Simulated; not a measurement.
# Simulated STM of Pt(110)-(1x2)-Li, longbridge site

What would an STM show on Pt(110)-(1x2)-Li, longbridge site at several biases?

Calculated with an electronic-structure code; plane-wave DFT, PBE-D3(BJ), built-in PAW, in the first sound run; inputs show where later runs differ.

This is a report of a sequence of runs, with most program output left out.

## (1) The starting structure

The cell holds 11 atoms: 10 Pt and 1 Li. Its edges and angles: a = 7.840 Å, b = 2.772 Å, c = 24.389 Å, α = 90.0°, β = 90.0°, γ = 90.0°. Vacuum lies along c.

## (2) Relaxing the slab

The structure is relaxed first, because levels and dipoles at a surface follow the positions of the outer atoms.

input.yaml reads:

```yaml
crystal:
  lattice:
    - [7.84, 0.0, 0.0]
    - [0.0, 2.7718585823, 0.0]
    - [0.0, 0.0, 24.3894647095]
  atoms:
    - { symbol: Pt, position: [0.0, 0.0, 0.3485111339] }
    - { symbol: Pt, position: [0.5, 0.0, 0.3485111339] }
    - { symbol: Pt, position: [0.25, 0.5, 0.4053360502] }
    - { symbol: Pt, position: [0.75, 0.5, 0.4053360502] }
    - { symbol: Pt, position: [0.0, 0.0, 0.4621609665] }
    - { symbol: Pt, position: [0.5, 0.0, 0.4621609665] }
    - { symbol: Pt, position: [0.25, 0.5, 0.5189858828] }
    - { symbol: Pt, position: [0.75, 0.5, 0.5189858828] }
    - { symbol: Pt, position: [0.0, 0.0, 0.5758107991] }
    - { symbol: Pt, position: [0.5, 0.0, 0.5758107991] }
    - { symbol: Li, position: [0.25, 0.0, 0.6514888661] }
kpoints:
  mp_grid: { grid: [4, 10, 1] }
hamiltonian:
  xc: pbe
  dispersion: d3bj
scf:
  occupations: { method: fermi_dirac, width: 0.1 }
  convergence: { dr2_threshold: 1.0e-08 }
efield:
  axis: 3
  dipole_correction: true
  ramp_position: 0.97
  ramp_width: 0.06
relax:
  f_tol: 0.015
  max_steps: 90
  constraints: [{ sites: [0, 1, 2, 3] }]
output:
  write_potential: true
  write_density: true
  volumetric_format: npy
```

Started as:

```
$ dft run input.yaml --threads 4 --pin off --max-ram 6144MiB --backend cpu --events-out ev --progress --plain --runs-dir out
```

Wall time 3.2 min (4 threads of Arm Neoverse V1, shared host); peak memory 1.7 GiB; 12 min of CPU time.

Step by step:

```
step  energy less that of the first step (eV)  largest force component (eV/Å)
   1                                   0.0000                          1.2204
   2                                  -0.3391                          0.6165
   3                                  -0.4425                          0.2489
   4                                  -0.4796                          0.0773
   5                                  -0.4816                          0.0280
   6                                  -0.4817                          0.0030
```

The run keeps the 4 symmetry operations that it works with, so distortions that break them were not tested.

The atoms that moved most (Å):

| atom | dx | dy | dz | length |
| --- | --- | --- | --- | --- |
| Li11 | 0.000 | 0.000 | -0.564 | 0.564 |
| Pt7 | 0.000 | 0.000 | 0.239 | 0.239 |
| Pt10 | 0.111 | 0.000 | 0.000 | 0.111 |
| Pt9 | -0.111 | 0.000 | 0.000 | 0.111 |
| Pt5 | 0.043 | 0.000 | 0.017 | 0.046 |
| Pt6 | -0.043 | 0.000 | 0.017 | 0.046 |
| Pt8 | 0.000 | 0.000 | 0.040 | 0.040 |

Numbers from this step:

- energy at zero smearing: -125436.4104 eV
- work function, upper face: 3.739 eV
- work function, lower face: 5.345 eV
- dipole along the normal: 0.1929 e·Å
- step between the vacuum levels: -1.606 eV

The relaxation took 6 steps and lowered the energy by 0.48 eV; the largest force on the free atoms ends at 0.0030 eV/Å.

The work function of the upper face is 3.74 eV.

## (3) Images and spectra

This step: plane-wave DFT, PBE-D3(BJ), built-in PAW; Tersoff-Hamann images.

In the Tersoff-Hamann model the current follows the density of the states between the Fermi level and the bias, at the tip's place. That density is a faint tail, so the mesh is dense, empty bands are added and converged tightly, and narrow windows give the spectrum.

input.yaml reads:

```yaml
crystal:
  lattice:
    - [7.84, 0.0, 0.0]
    - [0.0, 2.7718585823, 0.0]
    - [0.0, 0.0, 24.3894647095]
  atoms:
    - { symbol: Pt, position: [0.0, 0.0, 0.3485111339] }
    - { symbol: Pt, position: [0.5, 0.0, 0.3485111339] }
    - { symbol: Pt, position: [0.25, 0.5, 0.4053360502] }
    - { symbol: Pt, position: [0.75, 0.5, 0.4053360502] }
    - { symbol: Pt, position: [0.005427237, 0.0, 0.4628630683] }
    - { symbol: Pt, position: [0.494572763, 0.0, 0.4628630683] }
    - { symbol: Pt, position: [0.25, 0.5, 0.5288032408] }
    - { symbol: Pt, position: [0.75, 0.5, 0.5206197723] }
    - { symbol: Pt, position: [-0.014192439, 0.0, 0.5758198954] }
    - { symbol: Pt, position: [0.514192439, 0.0, 0.5758198954] }
    - { symbol: Li, position: [0.25, 0.0, 0.6283628857] }
kpoints:
  mp_grid: { grid: [8, 22, 1] }
hamiltonian:
  xc: pbe
  dispersion: d3bj
scf:
  occupations: { method: fermi_dirac, width: 0.05 }
  convergence: { dr2_threshold: 1.0e-09 }
  n_extra_bands: 23
efield:
  axis: 3
  dipole_correction: true
  ramp_position: 0.97
  ramp_width: 0.06
output:
  band_densities:
    - { e_range: [-0.05, 0] }
    - { e_range: [-0.4, 0] }
    - { e_range: [-1.2, 0] }
    - { e_range: [0, 0.05] }
    - { e_range: [0, 0.4] }
    - { e_range: [0, 1.2] }
    - { e_range: [-2.0, -1.8] }
    - { e_range: [-1.8, -1.6] }
    - { e_range: [-1.6, -1.4] }
    - { e_range: [-1.4, -1.2] }
    - { e_range: [-1.2, -1.0] }
    - { e_range: [-1.0, -0.8] }
    - { e_range: [-0.8, -0.6] }
    - { e_range: [-0.6, -0.4] }
    - { e_range: [-0.4, -0.2] }
    - { e_range: [-0.2, 0.0] }
    - { e_range: [0.0, 0.2] }
    - { e_range: [0.2, 0.4] }
    - { e_range: [0.4, 0.6] }
    - { e_range: [0.6, 0.8] }
    - { e_range: [0.8, 1.0] }
    - { e_range: [1.0, 1.2] }
    - { e_range: [1.2, 1.4] }
    - { e_range: [1.4, 1.6] }
    - { e_range: [1.6, 1.8] }
    - { e_range: [1.8, 2.0] }
  band_residual_tolerance: 0.0001
  dos: { projected: true, e_range: [-5, 4] }
  write_potential: true
  write_density: true
  volumetric_format: npy
```

Run time: 3.2 min. Hardware: 4 threads; peak memory 3.9 GiB.

Numbers from this step:

```yaml
energy_at_zero_smearing: -125436.3940 eV
work_function_upper_face: 3.754 eV
work_function_lower_face: 5.356 eV
dipole_along_the_normal: 0.1923 e·Å
decay_constant_at_minus_0p05_v: 1.036 Å⁻¹
decay_constant_at_minus_0p4_v: 1.027 Å⁻¹
decay_constant_at_minus_1p2_v: 1.061 Å⁻¹
decay_constant_at_plus_0p05_v: 1.029 Å⁻¹
decay_constant_at_plus_0p4_v: 1.036 Å⁻¹
decay_constant_at_plus_1p2_v: 0.9989 Å⁻¹
step_between_the_vacuum_levels: -1.602 eV
```

Tip height over the top atom over a1 and a2. Constant current at the density 3.482e-05 e/Å^3, sample bias +0.4 V.

Ten even steps from '_' (2.48 Å) to '@' (3.24 Å):
```
**##%%@@@@@@@@@@@@@@@@%%%%##**++==--::..____..::--==++
**##%%@@@@@@@@@@@@@@@@%%%%##**++==--::..____..::--==++
**##%%@@@@@@@@@@@@@@@@%%%%##**++==--....____..::--==++
**##%%@@@@@@@@@@@@@@@@%%%%##**++==::..______..::--==++
**##%%%%@@@@@@@@@@@@@@%%%%##**++==::..______..::--==++
**##%%%%@@@@@@@@@@@@@@%%####**++--::..______..::--==++
**##%%%%@@@@@@@@@@@@@@%%####**==--::..______..::--==++
**##%%%%@@@@@@@@@@@@@@%%####**==--::..________..--==++
**##%%%%@@@@@@@@@@@@@@%%##**++==--::..________..--==++
**##%%%%@@@@@@@@@@@@@@%%##**++==--::..________..--==++
**##%%%%@@@@@@@@@@@@@@%%##**++==--::..________..--==++
**##%%%%@@@@@@@@@@@@@@%%####**==--::..________..--==++
**##%%%%@@@@@@@@@@@@@@%%####**==--::..______..::--==++
**##%%%%@@@@@@@@@@@@@@%%####**++--::..______..::--==++
**##%%%%@@@@@@@@@@@@@@%%%%##**++==::..______..::--==++
**##%%@@@@@@@@@@@@@@@@%%%%##**++==::..______..::--==++
**##%%@@@@@@@@@@@@@@@@%%%%##**++==--....____..::--==++
**##%%@@@@@@@@@@@@@@@@%%%%##**++==--::..____..::--==++
**##%%@@@@@@@@@@@@@@@@%%%%##**++==--::..____..::--==++
**##%%@@@@@@@@@@@@@@@@%%%%##**++==--::..____..::--==**
```
Columns: a1 from 0 to 0.963; rows upwards: a2 from 0 to 0.95.

Tip height over the top atom over a1 and a2. Constant current at the density 6.580e-06 e/Å^3, sample bias -0.05 V.

Ten even steps from '_' (2.51 Å) to '@' (3.23 Å):
```
**##%%@@@@@@@@@@@@@@@@%%%%##**++==--::..____..::--==**
**##%%@@@@@@@@@@@@@@@@%%%%##**++==--::..____..::--==++
**##%%@@@@@@@@@@@@@@@@%%%%##**++==--....____..::--==++
**##%%@@@@@@@@@@@@@@@@%%%%##**++==::..______..::--==++
**##%%%%@@@@@@@@@@@@@@%%####**++==::..______..::--==++
**##%%%%@@@@@@@@@@@@@@%%####**++--::..______..::--==++
**##%%%%@@@@@@@@@@@@@@%%####**==--::..______..::--==++
**##%%%%@@@@@@@@@@@@@@%%##**++==--::..________..--==++
**##%%%%@@@@@@@@@@@@@@%%##**++==--::..________..--==++
**##%%%%@@@@@@@@@@@@@@%%##**++==--::..________..--==++
**##%%%%@@@@@@@@@@@@@@%%##**++==--::..________..--==++
**##%%%%@@@@@@@@@@@@@@%%##**++==--::..________..--==++
**##%%%%@@@@@@@@@@@@@@%%####**==--::..______..::--==++
**##%%%%@@@@@@@@@@@@@@%%####**++--::..______..::--==++
**##%%%%@@@@@@@@@@@@@@%%####**++==::..______..::--==++
**##%%@@@@@@@@@@@@@@@@%%%%##**++==::..______..::--==++
**##%%@@@@@@@@@@@@@@@@%%%%##**++==--....____..::--==++
**##%%@@@@@@@@@@@@@@@@%%%%##**++==--::..____..::--==++
**##%%@@@@@@@@@@@@@@@@%%%%##**++==--::..____..::--==**
**##%%@@@@@@@@@@@@@@@@%%%%##**++==--::..____..::--==**
```
Columns: a1 from 0 to 0.963; rows upwards: a2 from 0 to 0.95.

Tip height over the top atom over a1 and a2. Constant current at the density 1.158e-04 e/Å^3, sample bias -1.2 V.

Values in Å, 12 rows by 16 columns, each cell a mean:
```
3.04 3.14 3.20 3.24 3.24 3.23 3.18 3.10 2.99 2.83 2.64 2.48 2.42 2.54 2.72 2.89
3.04 3.14 3.20 3.24 3.24 3.23 3.18 3.10 2.98 2.82 2.63 2.47 2.41 2.53 2.71 2.89
3.04 3.14 3.20 3.24 3.24 3.23 3.18 3.10 2.98 2.82 2.62 2.46 2.40 2.52 2.70 2.88
3.03 3.13 3.20 3.23 3.24 3.22 3.18 3.09 2.97 2.81 2.61 2.45 2.39 2.51 2.70 2.87
3.03 3.13 3.19 3.23 3.24 3.22 3.17 3.09 2.97 2.80 2.61 2.44 2.38 2.51 2.69 2.87
3.02 3.13 3.19 3.23 3.24 3.22 3.17 3.09 2.97 2.80 2.60 2.44 2.38 2.50 2.69 2.86
3.03 3.13 3.19 3.23 3.24 3.22 3.17 3.09 2.97 2.80 2.60 2.44 2.38 2.50 2.69 2.87
3.03 3.13 3.20 3.23 3.24 3.22 3.17 3.09 2.97 2.81 2.61 2.45 2.39 2.51 2.69 2.87
3.03 3.13 3.20 3.23 3.24 3.22 3.18 3.09 2.98 2.81 2.62 2.46 2.40 2.52 2.70 2.88
3.04 3.14 3.20 3.24 3.24 3.23 3.18 3.10 2.98 2.82 2.63 2.47 2.41 2.53 2.71 2.88
3.04 3.14 3.20 3.24 3.24 3.23 3.18 3.10 2.99 2.83 2.63 2.48 2.42 2.54 2.72 2.89
3.05 3.14 3.20 3.24 3.24 3.23 3.18 3.10 2.99 2.83 2.64 2.48 2.42 2.54 2.72 2.89
```
Columns: a1 from 0 to 0.963; rows upwards: a2 from 0 to 0.95.

Tip height over the top atom over a1 and a2. Constant current at the density 1.664e-06 e/Å^3, sample bias -1.2 V.

Values in Å, 12 rows by 16 columns, each cell a mean:
```
5.02 5.10 5.16 5.20 5.20 5.19 5.14 5.07 4.97 4.85 4.73 4.64 4.61 4.67 4.78 4.90
5.02 5.10 5.16 5.20 5.20 5.19 5.14 5.07 4.97 4.85 4.73 4.63 4.60 4.67 4.78 4.90
5.02 5.10 5.16 5.20 5.20 5.19 5.14 5.07 4.97 4.85 4.73 4.63 4.60 4.67 4.78 4.90
5.02 5.10 5.16 5.20 5.20 5.19 5.14 5.07 4.97 4.85 4.73 4.63 4.60 4.67 4.78 4.90
5.02 5.10 5.16 5.20 5.20 5.19 5.14 5.07 4.97 4.85 4.72 4.63 4.60 4.67 4.78 4.90
5.02 5.10 5.16 5.20 5.20 5.19 5.14 5.07 4.97 4.85 4.72 4.63 4.60 4.67 4.78 4.90
5.02 5.10 5.16 5.20 5.20 5.19 5.14 5.07 4.97 4.85 4.72 4.63 4.60 4.67 4.78 4.90
5.02 5.10 5.16 5.20 5.20 5.19 5.14 5.07 4.97 4.85 4.73 4.63 4.60 4.67 4.78 4.90
5.02 5.10 5.16 5.20 5.20 5.19 5.14 5.07 4.97 4.85 4.73 4.63 4.60 4.67 4.78 4.90
5.02 5.10 5.16 5.20 5.20 5.19 5.14 5.07 4.97 4.85 4.73 4.63 4.60 4.67 4.78 4.90
5.02 5.10 5.16 5.20 5.20 5.19 5.14 5.07 4.97 4.85 4.73 4.63 4.61 4.67 4.78 4.90
5.02 5.10 5.16 5.20 5.20 5.19 5.14 5.07 4.97 4.85 4.73 4.64 4.61 4.67 4.78 4.90
```
Columns: a1 from 0 to 0.963; rows upwards: a2 from 0 to 0.95.

Density over a1 and a2. Constant height 5 Å over the top atom, sample bias +0.4 V.

Ten even steps from '0' (2.86 × 1e-7 e/Å³) to '9' (8.38 × 1e-7 e/Å³):
```
457889999987654321000000123
457889999987654321000000123
457889999987654321000000123
456889999987654321000000123
456889999987654321000000123
456889999987654221000000123
456789999987654221000000123
456789999987654221000000123
456789999987654221000000123
456789999987654221000000123
456789999987654221000000123
456789999987654221000000123
456789999987654221000000123
456889999987654221000000123
456889999987654321000000123
456889999987654321000000123
457889999987654321000000123
457889999987654321000000123
457889999987654321000000123
457889999987654321000000123
```
Columns: a1 from 0 to 0.963; rows upwards: a2 from 0 to 0.95.

Table of local density of states 4 A over the top atom by energy, zero at the Fermi level; values in e/(Å³ eV):

```csv
energy (eV),mean over the cell,over Li (atom 11),over Pt (atom 9)
-1.90,1.1e-6,1.8e-6,1.1e-6
-1.70,2.1e-6,3.5e-6,2.0e-6
-1.50,3.8e-6,5.9e-6,3.8e-6
-1.30,2.6e-6,4.1e-6,2.7e-6
-1.10,7.0e-6,9.0e-6,7.5e-6
-0.90,3.9e-6,5.1e-6,4.4e-6
-0.70,5.2e-6,9.8e-6,5.0e-6
-0.50,1.3e-5,2.7e-5,1.2e-5
-0.30,2.4e-5,4.0e-5,2.4e-5
-0.10,1.8e-5,2.7e-5,1.8e-5
-0.03,1.7e-5,2.7e-5,1.7e-5
0.03,1.2e-5,1.7e-5,1.2e-5
0.10,1.6e-5,2.5e-5,1.5e-5
0.30,7.1e-6,1.1e-5,7.1e-6
0.50,1.0e-5,1.8e-5,9.7e-6
0.70,5.1e-6,7.9e-6,5.4e-6
0.90,1.6e-5,3.2e-5,1.5e-5
1.10,1.7e-5,3.2e-5,1.5e-5
1.30,2.5e-4,5.0e-4,2.3e-4
1.50,3.0e-4,5.8e-4,2.7e-4
1.70,1.1e-4,1.9e-4,1.1e-4
1.90,2.3e-4,4.3e-4,2.1e-4
```

States from 0 to 1.2 eV. Table of planar mean of the window's density by height over the top atom:

```csv
height over the top atom (Å),planar mean of the window's density (e/Å³)
1.50,0.00152
1.75,1.0e-3
2.00,6.4e-4
2.25,4.1e-4
2.50,2.6e-4
2.75,1.6e-4
3.00,1.0e-4
3.25,6.2e-5
3.50,3.8e-5
3.75,2.3e-5
4.00,1.4e-5
4.25,8.6e-6
4.50,5.2e-6
4.75,3.1e-6
5.00,1.9e-6
5.25,1.1e-6
5.50,6.7e-7
5.75,4.0e-7
6.00,2.4e-7
6.25,1.5e-7
6.50,8.8e-8
6.75,5.3e-8
7.00,3.2e-8
7.25,1.9e-8
```

Projected DOS per atom over height of the atomic layer and energy from the Fermi level. Layers: Pt2 Pt2 Pt2 Pt2 Pt2 Li from below.

Ten even steps from '_' (0.02 states/eV) to '@' (2.58 states/eV), each cell a mean:
```
____________
__________..
__________..
__________..
____________
..____..__..
....__..__..
______..____
..........__
%%**##++**__
@@**++++##__
@@++--**%%__
**++==++**__
@@++**++##__
%%==++==##__
**------**__
##******##__
##**%%**##__
++++++++++__
++##==**++__
==##++**++__
::====++==__
```
Columns: height of the atomic layer (Å) from 8.5 to 15.3 (not evenly spaced); rows upwards: energy from the Fermi level (eV) from -4.97 to 3.92.

Band density in the ca plane at fractional y = 0.000, with atoms of Pt and Li within 0.2 Å of it.

Values in units of 1e-2 Å⁻³, 11 rows by 16 columns, each cell a mean:
```
0.3 1.9 2.5 0.4 2.6 1.3 0.4 2.2 1.7 0.1 0.0 0.0 0.0 0.0 0.0 0.0
0.0 0.3 0.3 0.1 0.2 0.1 0.0 0.5 0.3 0.1 0.0 0.0 0.0 0.0 0.0 0.0
0.0 0.0 0.1 0.2 0.0 0.1 0.1 0.1 0.1 0.0 0.0 0.0 0.0 0.0 0.0 0.0
0.0 0.2 0.1 0.1 0.1 0.1 0.1 0.2 0.2 0.0 0.0 0.0 0.0 0.0 0.0 0.0
0.2 1.4 1.8 0.3 1.6 0.8 0.2 1.7 1.4 0.1 0.0 0.0 0.0 0.0 0.0 0.0
0.4 3.2 3.2 0.6 4.3 3.5 1.0 2.9 1.3 0.1 0.0 0.0 0.0 0.0 0.0 0.0
0.2 1.3 0.8 0.1 1.0 0.8 0.1 0.8 0.2 0.1 0.0 0.0 0.0 0.0 0.0 0.0
0.0 0.1 0.1 0.1 0.1 0.1 0.1 0.1 0.1 0.0 0.0 0.0 0.0 0.0 0.0 0.0
0.0 0.1 0.1 0.1 0.0 0.0 0.1 0.0 0.1 0.0 0.0 0.0 0.0 0.0 0.0 0.0
0.1 0.8 0.5 0.1 0.6 0.4 0.1 0.4 0.2 0.1 0.0 0.0 0.0 0.0 0.0 0.0
0.4 3.1 2.7 0.5 3.7 3.4 0.9 2.5 0.8 0.1 0.0 0.0 0.0 0.0 0.0 0.0
```
Columns run along c (16.0 Å, from fractional 0.27 to 0.93 of the cell), rows up along a (7.8 Å). Atoms in or near the plane, at fractional coordinates: Pt at (0.35, 0.00), Pt at (0.35, 0.50), Pt at (0.46, 0.01), Pt at (0.46, 0.49), Pt at (0.58, 0.99), Pt at (0.58, 0.51), Li at (0.63, 0.25).

Band density in the ca plane at fractional y = 0.000, with atoms of Pt and Li within 0.2 Å of it.

Values in Å⁻³, 11 rows by 16 columns, each cell a mean:
```
0.03 0.20 0.24 0.02 0.20 0.11 0.04 0.22 0.14 0.01 0.00 0.00 0.00 0.00 0.00 0.00
0.01 0.03 0.02 0.00 0.02 0.01 0.00 0.05 0.03 0.00 0.00 0.00 0.00 0.00 0.00 0.00
0.00 0.00 0.00 0.01 0.00 0.00 0.01 0.00 0.01 0.00 0.00 0.00 0.00 0.00 0.00 0.00
0.00 0.02 0.01 0.00 0.01 0.01 0.00 0.03 0.02 0.00 0.00 0.00 0.00 0.00 0.00 0.00
0.02 0.15 0.17 0.01 0.15 0.07 0.02 0.18 0.11 0.01 0.00 0.00 0.00 0.00 0.00 0.00
0.04 0.32 0.33 0.05 0.32 0.24 0.09 0.28 0.11 0.01 0.00 0.00 0.00 0.00 0.00 0.00
0.02 0.12 0.09 0.01 0.12 0.05 0.01 0.08 0.02 0.01 0.00 0.00 0.00 0.00 0.00 0.00
0.00 0.01 0.01 0.00 0.01 0.01 0.00 0.01 0.01 0.00 0.00 0.00 0.00 0.00 0.00 0.00
0.00 0.01 0.00 0.01 0.00 0.00 0.01 0.00 0.00 0.00 0.00 0.00 0.00 0.00 0.00 0.00
0.01 0.08 0.05 0.00 0.08 0.03 0.01 0.05 0.02 0.01 0.00 0.00 0.00 0.00 0.00 0.00
0.04 0.31 0.29 0.04 0.30 0.21 0.07 0.24 0.07 0.01 0.00 0.00 0.00 0.00 0.00 0.00
```
Columns run along c (16.0 Å, from fractional 0.27 to 0.93 of the cell), rows up along a (7.8 Å). Atoms in or near the plane, at fractional coordinates: Pt at (0.35, 0.00), Pt at (0.35, 0.50), Pt at (0.46, 0.01), Pt at (0.46, 0.49), Pt at (0.58, 0.99), Pt at (0.58, 0.51), Li at (0.63, 0.25).

(Continued in part 2 of 2.)

[Logs are printed without paths, hosts, clocks, repeated set-up lines and the standing remarks that a program may print on its own settings, such as how far it seeks lower states.]

[Hosts, paths, dates, database ids (printed as entryN), source tags and the programs' standing remarks are cut or masked in the printed files.]
